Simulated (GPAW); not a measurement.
Computed results, one entry a study.

```json
{"subject": "Work function of 1T-VBrI monolayer at several levels", "lattice_ang": [[3.9878, -0.0, 0.0], [-1.9939, 3.4535, 0.0], [0.0, 0.0, 21.016]], "atoms": [["I", 0.6667, 0.3333, 0.4282], ["V", 0.0, 1.0, 0.5057], ["Br", 0.3333, 0.6667, 0.5718]], "method": "GPAW, PAW setups; slab in vacuum (and 2 further levels or steps)", "program": "GPAW 26.7.0", "settings_of_one_run": "mode pw, cutoff 400 eV, PBE, k mesh (9, 9), fermi-dirac smearing, smearing width 0.05 eV, nbands 160, dipole on, probe 6.8 Å, vac 9 Å, collinear spin, starting moments 0 1 0 μB", "cost": "9 runs, 12 min in all on 1 thread of Intel Xeon 6975P-C (Granite Rapids), shared host (the runs of this entry)", "notes": "The levels nearest the Fermi level on the mesh lie 1.23 eV apart, so the slab is gapped there: the smearing puts the Fermi level inside the gap, and from either face the ionisation energy is the work function plus 0.64 eV. Both are Kohn-Sham levels on the mesh, and semilocal gaps are too small, so the affinity tends to come out too large and the ionisation energy too small. Work functions of a gapped slab move with the place of the Fermi level in the gap; over the runs without a planted fault the highest filled level on the mesh lies 4.60 (lcao) to 5.24 eV (vdW-DF2) under the upper vacuum level. The relaxation of atoms and cell ran in a fully periodic cell without the dipole layer, so the atoms of this polar layer felt a small spurious field. One magnetic start was tried; another order may lie lower. The layer’s cell and atoms come from the relaxation; spin-orbit coupling and temperature are left out.", "results": {"work_function_upper_and_lower_face_fermi_level_placed_in_the_gap_by_the_smearing": "4.135 and 3.763 eV", "ionisation_energy_from_the_upper_face_highest_filled_level_on_the_mesh": "4.77 eV", "electron_affinity_from_the_upper_face_lowest_empty_kohn_sham_level_on_the_mesh": "3.55 eV", "dipole_along_the_normal": "-0.0282 e Å"}}
```

[Logs are printed without paths, hosts, clocks, repeated set-up lines and the standing remarks that a program may print on its own settings, such as how far it seeks lower states.]

[Hosts, paths, dates, database ids (printed as entryN), source tags and the programs' standing remarks are cut or masked in the printed files.]
